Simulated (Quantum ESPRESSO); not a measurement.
# BeCdO2 (invented, CuAu-ordered zincblende type): band edges, effective masses and transport, part 3 of 7

Wanted: the gap, valleys, effective masses and constant-relaxation-time transport of BeCdO2 (invented, CuAu-ordered zincblende type).

Quantum ESPRESSO 7.5; DFT PBE, scalar-relativistic, plane waves, GBRV ultrasoft pseudopotentials.

So far, gap on the ground-state mesh (eV): step 2 (a first look on a coarse mesh) 0.812; step 3 (relaxation) 0.896. The relaxed cell has a = 3.015, c = 4.870 Å (conventional setting).

## 4. Ground state

The self-consistent density of the unstrained cell, on which its band runs build.

scf.in reads:

```
 &control
    calculation='scf',
    prefix='x',
    outdir='./tmp',
    pseudo_dir='./pseudo',
    tprnfor=.true.,
    tstress=.true.,
 /
 &system
    ibrav=0,
    nat=4,
    ntyp=3,
    ecutwfc=45.0,
    ecutrho=270.0,
    occupations='fixed',
    nbnd=16,
 /
 &electrons
    conv_thr=1.0d-12,
    mixing_beta=0.7,
    electron_maxstep=100,
 /
ATOMIC_SPECIES
 Be      9.0122  Be.upf
 Cd    112.4140  Cd.upf
 O      15.9990  O.upf
CELL_PARAMETERS angstrom
     3.014934969    0.000000000    0.000000000
     0.000000000    3.014934969    0.000000000
     0.000000000    0.000000000    4.869757661
ATOMIC_POSITIONS crystal
 Be     0.000000000   0.000000000   0.000000000
 Cd     0.500000000   0.500000000   0.500000000
 O      0.000000000   0.500000000   0.171344357
 O      0.500000000   0.000000000   0.828655643
K_POINTS automatic
 8 8 6 0 0 0
```

Launch:

```console
$ OMP_NUM_THREADS=1 mpirun -n 4 pw.x -nk 4 -in scf.in > scf.out
```

Log:

```text
[banner, memory and clock lines left out]
Program PWSCF v.7.5

     Message from routine setup:
     using ibrav=0 with symmetry is DISCOURAGED, use correct ibrav instead

     G-vector sticks info

     bravais-lattice index     =            0
     lattice parameter (alat)  =       5.6974  a.u.
     unit-cell volume          =     298.7169 (a.u.)^3
     number of atoms/cell      =            4
     number of atomic types    =            3
     number of electrons       =        28.00
     number of Kohn-Sham states=           16
     kinetic-energy cutoff     =      45.0000  Ry
     charge density cutoff     =     270.0000  Ry
     scf convergence threshold =      1.0E-12
     mixing beta               =       0.7000
     number of iterations used =            8  plain     mixing
     Exchange-correlation= SLA  PW   PBE  PBE
                           (   1   4   3   4   0   0   0)

     celldm(1)=   5.697401  celldm(2)=   0.000000  celldm(3)=   0.000000
     celldm(4)=   0.000000  celldm(5)=   0.000000  celldm(6)=   0.000000

     crystal axes: (cart. coord. in units of alat)
               a(1) = (   1.000000   0.000000   0.000000 )
               a(2) = (   0.000000   1.000000   0.000000 )
               a(3) = (   0.000000   0.000000   1.615212 )

     reciprocal axes: (cart. coord. in units 2 pi/alat)
               b(1) = (  1.000000  0.000000  0.000000 )
               b(2) = (  0.000000  1.000000  0.000000 )
               b(3) = (  0.000000  0.000000  0.619114 )

     PseudoPot. # 1 for Be read from file:
     ./pseudo/Be.upf
     Pseudo is Ultrasoft, Zval =  4.0
     Using radial grid of  769 points,  6 beta functions with:
                l(1) =   0
                l(2) =   0
                l(3) =   0
                l(4) =   1
                l(5) =   1
                l(6) =   2
     Q(r) pseudized with 10 coefficients,  rinner =    1.000   1.000   1.000
                                                       1.000   1.000

     PseudoPot. # 2 for Cd read from file:
     ./pseudo/Cd.upf
     Pseudo is Ultrasoft + core correction, Zval = 12.0
     Using radial grid of  889 points,  6 beta functions with:
                l(1) =   0
                l(2) =   0
                l(3) =   1
                l(4) =   1
                l(5) =   2
                l(6) =   2
     Q(r) pseudized with  6 coefficients,  rinner =    1.000   1.000   1.000
                                                       1.000   1.000

     PseudoPot. # 3 for O  read from file:
     ./pseudo/O.upf
     Pseudo is Ultrasoft + core correction, Zval =  6.0
     Using radial grid of  737 points,  5 beta functions with:
                l(1) =   0
                l(2) =   0
                l(3) =   1
                l(4) =   1
                l(5) =   2
     Q(r) pseudized with  8 coefficients,  rinner =    0.900   0.900   0.900
                                                       0.900   0.900

     atomic species   valence    mass     pseudopotential
     Be                4.00     9.01220     Be( 1.00)
     Cd               12.00   112.41400     Cd( 1.00)
     O                 6.00    15.99900     O ( 1.00)

      8 Sym. Ops. (no inversion) found

   Cartesian axes

     site n.     atom                  positions (alat units)
         1        Be     tau(   1) = (   0.0000000   0.0000000   0.0000000  )
         2        Cd     tau(   2) = (   0.5000000   0.5000000   0.8076058  )
         3        O      tau(   3) = (   0.0000000   0.5000000   0.2767574  )
         4        O      tau(   4) = (   0.5000000   0.0000000   1.3384541  )

     number of k points=    60
                       cart. coord. in units 2pi/alat
        k(    1) = (   0.0000000   0.0000000   0.0000000), wk =   0.0052083
        k(    2) = (   0.0000000   0.0000000   0.1031857), wk =   0.0104167
        k(    3) = (   0.0000000   0.0000000   0.2063713), wk =   0.0104167
        k(    4) = (   0.0000000   0.0000000  -0.3095570), wk =   0.0052083
        k(    5) = (   0.0000000   0.1250000   0.0000000), wk =   0.0208333
        k(    6) = (   0.0000000   0.1250000   0.1031857), wk =   0.0416667
        k(    7) = (   0.0000000   0.1250000   0.2063713), wk =   0.0416667
        k(    8) = (   0.0000000   0.1250000  -0.3095570), wk =   0.0208333
        k(    9) = (   0.0000000   0.2500000   0.0000000), wk =   0.0208333
        k(   10) = (   0.0000000   0.2500000   0.1031857), wk =   0.0416667
        k(   11) = (   0.0000000   0.2500000   0.2063713), wk =   0.0416667
        k(   12) = (   0.0000000   0.2500000  -0.3095570), wk =   0.0208333
        k(   13) = (   0.0000000   0.3750000   0.0000000), wk =   0.0208333
        k(   14) = (   0.0000000   0.3750000   0.1031857), wk =   0.0416667
        k(   15) = (   0.0000000   0.3750000   0.2063713), wk =   0.0416667
        k(   16) = (   0.0000000   0.3750000  -0.3095570), wk =   0.0208333
[...]
k(   53) = (   0.3750000  -0.5000000   0.0000000), wk =   0.0208333
        k(   54) = (   0.3750000  -0.5000000   0.1031857), wk =   0.0416667
        k(   55) = (   0.3750000  -0.5000000   0.2063713), wk =   0.0416667
        k(   56) = (   0.3750000  -0.5000000  -0.3095570), wk =   0.0208333
        k(   57) = (  -0.5000000  -0.5000000   0.0000000), wk =   0.0052083
        k(   58) = (  -0.5000000  -0.5000000   0.1031857), wk =   0.0104167
        k(   59) = (  -0.5000000  -0.5000000   0.2063713), wk =   0.0104167
        k(   60) = (  -0.5000000  -0.5000000  -0.3095570), wk =   0.0052083

     Dense  grid:    22337 G-vectors     FFT dimensions: (  30,  30,  50)

     Smooth grid:    12143 G-vectors     FFT dimensions: (  25,  25,  40)

     Check: negative core charge=   -0.000002

     Initial potential from superposition of free atoms

     starting charge      27.4998, renormalised to      28.0000

     negative rho (up, down):  2.152E-02 0.000E+00
     Starting wfcs are   22 randomized atomic wfcs

     per-process dynamical memory:    30.8 Mb

     Self-consistent Calculation

     iteration #  1     ecut=    45.00 Ry     beta= 0.70
     Davidson diagonalization with overlap
     ethr =  1.00E-02,  avg # of iterations =  2.0

     negative rho (up, down):  2.132E-02 0.000E+00

     total energy              =    -207.49140122 Ry
     estimated scf accuracy    <       0.53050959 Ry

     iteration #  2     ecut=    45.00 Ry     beta= 0.70
     Davidson diagonalization with overlap
     ethr =  1.89E-03,  avg # of iterations =  2.8

     negative rho (up, down):  2.198E-02 0.000E+00

     total energy              =    -207.55250046 Ry
     estimated scf accuracy    <       1.11683823 Ry

[...]
estimated scf accuracy    <          3.6E-12 Ry

     iteration # 14     ecut=    45.00 Ry     beta= 0.70
     Davidson diagonalization with overlap
     ethr =  1.00E-13,  avg # of iterations =  2.0

     negative rho (up, down):  2.226E-02 0.000E+00

     End of self-consistent calculation

          k = 0.0000 0.0000 0.0000 (  1515 PWs)   bands (ev):

   -90.0510 -10.1648  -8.8170  -0.1030   0.2920   0.8496   0.8496   1.2100
     2.9968   4.8440   4.8440   6.0947   7.7038   7.7038   8.5999  14.0906

          k = 0.0000 0.0000 0.1032 (  1503 PWs)   bands (ev):

   -90.0509 -10.1245  -8.8660  -0.1725   0.3206   0.8293   0.8293   1.2101
     3.1158   4.9429   4.9429   5.7887   7.6061   7.6061   9.1294  14.0027

          k = 0.0000 0.0000 0.2064 (  1508 PWs)   bands (ev):

   -90.0509 -10.0331  -8.9750  -0.2840   0.3573   0.7899   0.7899   1.2102
     3.3667   5.1620   5.1620   5.3169   7.3883   7.3883  10.1723  13.7453

          k = 0.0000 0.0000-0.3096 (  1532 PWs)   bands (ev):

   -90.0510  -9.9796  -9.0373  -0.3315   0.3702   0.7709   0.7709   1.2102
     3.5054   5.1066   5.2871   5.2871   7.2633   7.2633  10.7957  13.5043

          k = 0.0000 0.1250 0.0000 (  1522 PWs)   bands (ev):

   -90.0509 -10.0802  -8.8245  -0.0379   0.3904   0.7863   0.8636   1.1407
     3.1020   4.3420   4.9402   6.2309   7.0890   7.6714   9.3167  14.2785

          k = 0.0000 0.1250 0.1032 (  1521 PWs)   bands (ev):

   -90.0509 -10.0429  -8.8683  -0.0989   0.4148   0.7709   0.8453   1.1416
     3.1050   4.5494   5.0271   5.9150   7.1728   7.5875   9.6269  14.2497

          k = 0.0000 0.1250 0.2064 (  1516 PWs)   bands (ev):

   -90.0509  -9.9586  -8.9658  -0.1996   0.4490   0.7328   0.8100   1.1431
     3.1635   4.9047   5.2176   5.5471   7.0718   7.4022  10.3592  14.1446

          k = 0.0000 0.1250-0.3096 (  1516 PWs)   bands (ev):

   -90.0509  -9.9095  -9.0214  -0.2433   0.4626   0.7107   0.7928   1.1438
     3.2140   4.9716   5.3245   5.5366   6.9410   7.2974  10.8052  14.0361

          k = 0.0000 0.2500 0.0000 (  1524 PWs)   bands (ev):

[...]
k = 0.0000 0.2500 0.1032 (  1516 PWs)   bands (ev):

[...]
k = 0.0000 0.2500 0.2064 (  1512 PWs)   bands (ev):

[...]
k = 0.0000 0.2500-0.3096 (  1516 PWs)   bands (ev):

[...]
k = 0.0000 0.3750 0.0000 (  1534 PWs)   bands (ev):

[...]
k = 0.0000 0.3750 0.1032 (  1525 PWs)   bands (ev):

[...]
k = 0.0000 0.3750 0.2064 (  1506 PWs)   bands (ev):

[...]
k = 0.0000 0.3750-0.3096 (  1514 PWs)   bands (ev):

[...]
k = 0.0000-0.5000 0.0000 (  1508 PWs)   bands (ev):

[...]
k = 0.0000-0.5000 0.1032 (  1524 PWs)   bands (ev):

[...]
k = 0.0000-0.5000 0.2064 (  1528 PWs)   bands (ev):

[...]
k = 0.0000-0.5000-0.3096 (  1512 PWs)   bands (ev):

[...]
k = 0.1250 0.1250 0.0000 (  1523 PWs)   bands (ev):

[...]
k = 0.1250 0.1250 0.1032 (  1516 PWs)   bands (ev):

[...]
k = 0.1250 0.1250 0.2064 (  1517 PWs)   bands (ev):

[...]
k = 0.1250 0.1250-0.3096 (  1532 PWs)   bands (ev):

[...]
k = 0.1250 0.2500 0.0000 (  1515 PWs)   bands (ev):

[...]
k = 0.1250 0.2500-0.3096 (  1526 PWs)   bands (ev):

[...]
k = 0.1250 0.3750-0.3096 (  1512 PWs)   bands (ev):

[...]
k = 0.1250-0.5000 0.0000 (  1520 PWs)   bands (ev):

[...]
k = 0.1250-0.5000 0.1032 (  1526 PWs)   bands (ev):

[...]
k = 0.1250-0.5000 0.2064 (  1522 PWs)   bands (ev):

[...]
k = 0.1250-0.5000-0.3096 (  1512 PWs)   bands (ev):

[...]
k = 0.2500 0.2500 0.1032 (  1524 PWs)   bands (ev):

[...]
k = 0.2500 0.2500 0.2064 (  1531 PWs)   bands (ev):

[...]
k = 0.2500 0.2500-0.3096 (  1526 PWs)   bands (ev):

[...]
k = 0.2500 0.3750 0.0000 (  1531 PWs)   bands (ev):

[...]
k = 0.2500 0.3750 0.1032 (  1525 PWs)   bands (ev):

[...]
k = 0.2500 0.3750 0.2064 (  1536 PWs)   bands (ev):

[...]
k = 0.2500 0.3750-0.3096 (  1532 PWs)   bands (ev):

[...]
k = 0.2500-0.5000 0.0000 (  1532 PWs)   bands (ev):

[...]
k = 0.2500-0.5000 0.1032 (  1528 PWs)   bands (ev):

[...]
k = 0.2500-0.5000 0.2064 (  1530 PWs)   bands (ev):

[...]
k = 0.2500-0.5000-0.3096 (  1536 PWs)   bands (ev):

[...]
k = 0.3750 0.3750 0.0000 (  1520 PWs)   bands (ev):

[...]
k = 0.3750 0.3750 0.1032 (  1520 PWs)   bands (ev):

[...]
k = 0.3750 0.3750 0.2064 (  1536 PWs)   bands (ev):

[...]
k = 0.3750 0.3750-0.3096 (  1546 PWs)   bands (ev):

[...]
k = 0.3750-0.5000 0.0000 (  1524 PWs)   bands (ev):

[...]
k = 0.3750-0.5000 0.1032 (  1522 PWs)   bands (ev):

[...]
k = 0.3750-0.5000 0.2064 (  1538 PWs)   bands (ev):

[...]
k = 0.3750-0.5000-0.3096 (  1556 PWs)   bands (ev):

[...]
k =-0.5000-0.5000 0.0000 (  1528 PWs)   bands (ev):

   -90.0506  -8.9450  -8.9450  -0.1591   0.5882   0.5882   0.6991   1.5082
     3.5310   4.5515   4.7416   5.7278   5.7278   6.1739  12.8306  12.8306

          k =-0.5000-0.5000 0.1032 (  1532 PWs)   bands (ev):

   -90.0506  -8.9471  -8.9471  -0.1413   0.6398   0.6398   0.7534   1.5053
     3.4083   4.6392   4.6563   5.5587   5.5587   6.1611  13.2070  13.2070

          k =-0.5000-0.5000 0.2064 (  1528 PWs)   bands (ev):

   -90.0506  -8.9512  -8.9512  -0.1044   0.7493   0.7493   0.8719   1.4969
     3.2068   4.4265   4.8204   5.2358   5.2358   6.1402  14.0785  14.0785

          k =-0.5000-0.5000-0.3096 (  1528 PWs)   bands (ev):

   -90.0506  -8.9533  -8.9533  -0.0853   0.8078   0.8078   0.9374   1.4908
     3.1188   4.3158   4.8890   5.0794   5.0794   6.1315  14.6430  14.6430

     highest occupied, lowest unoccupied level (ev):     7.7038    8.5999

!    total energy              =    -207.76211688 Ry
     estimated scf accuracy    <          5.1E-13 Ry

     The total energy is the sum of the following terms:
     one-electron contribution =     -49.86608738 Ry
     hartree contribution      =      42.76542477 Ry
     xc contribution           =     -59.19713125 Ry
     ewald contribution        =    -141.46432303 Ry

     convergence has been achieved in  14 iterations

     negative rho (up, down):  2.226E-02 0.000E+00

     Forces acting on atoms (cartesian axes, Ry/au):

     atom    1 type  1   force =     0.00000000    0.00000000    0.00000000
     atom    2 type  2   force =     0.00000000    0.00000000    0.00000000
     atom    3 type  3   force =     0.00000000    0.00000000   -0.00000856
     atom    4 type  3   force =     0.00000000    0.00000000    0.00000856

     Total force =     0.000012     Total SCF correction =     0.000001

     Computing stress (Cartesian axis) and pressure

     negative rho (up, down):  2.226E-02 0.000E+00
          total   stress  (Ry/bohr**3)                   (kbar)     P=        3.00
   0.00002485  -0.00000000   0.00000000            3.66       -0.00        0.00
  -0.00000000   0.00002485   0.00000000           -0.00        3.66        0.00
   0.00000000   0.00000000   0.00001155            0.00        0.00        1.70

     XML data file, charge density, pseudopotentials, collected wavefunctions
```

Wall time 8.2 s (4 MPI ranks of Arm Neoverse V2, shared host); peak memory 0.09 GiB.

Numbers from this step:

```yaml
pressure: 0.3007 GPa
```

At this level the gap is 0.90 eV on the k-mesh of the self-consistent run, which can miss the band edges.

(Part 3 of 7 ends here.)

[Launcher and loader lines and one remark on files are left out of these logs.]

[Logs are printed without paths, hosts, clocks, repeated set-up lines and the standing remarks that a program may print on its own settings, such as how far it seeks lower states.]

[Hosts, paths, dates, database ids (printed as entryN), source tags and the programs' standing remarks are cut or masked in the printed files.]
